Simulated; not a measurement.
# Calculated records

```
! title: Al2CoW2, from a guessed structure to a relaxed one
! method: DFT, PBEsol, plane-wave PAW, files of the set soft_1, scalar-relativistic, ferromagnetic start, cell and ions relaxed at zero pressure; PAW set soft_1
! program: unnamed code
! settings: cutoff 420 eV, 9×9×9 k-mesh, Fermi-Dirac occupations, smearing width 0.05 eV, collinear spin, PAW set soft 1, starting moments 0 0 2 0 0 μB
! cost: 1 run, 48 s in all on 4 threads of AMD EPYC 7B13 (Zen 3), shared host (the runs of this entry)
! notes: The program’s warnings: seeded moment not kept. Spin-orbit coupling is left out, which can matter for elements this heavy.
! space group, relaxed: Immm
! conventional cell: a = 3.591, b = 5.047, c = 7.640 Å; α = 90.0°, β = 90.0°, γ = 90.0°
! volume per atom: 13.85 Å³ (guess 14.24)
! total moment: 0.00 μB in the cell of 5 atoms
CELL_PARAMETERS angstrom
-1.79551 2.52360 3.81998
1.79551 -2.52360 3.81998
1.79551 2.52360 -3.81998
ATOMIC_POSITIONS crystal
W 0.70187 0.20187 0.50000
W 0.29813 0.79813 0.50000
Co 0.00000 0.00000 0.00000
Al 0.73677 0.50000 0.23677
Al 0.26323 0.50000 0.76323
```

[Logs are printed without paths, hosts, clocks, repeated set-up lines and the standing remarks that a program may print on its own settings, such as how far it seeks lower states.]

[Hosts, paths, dates, database ids (printed as entryN), source tags and the programs' standing remarks are cut or masked in the printed files.]
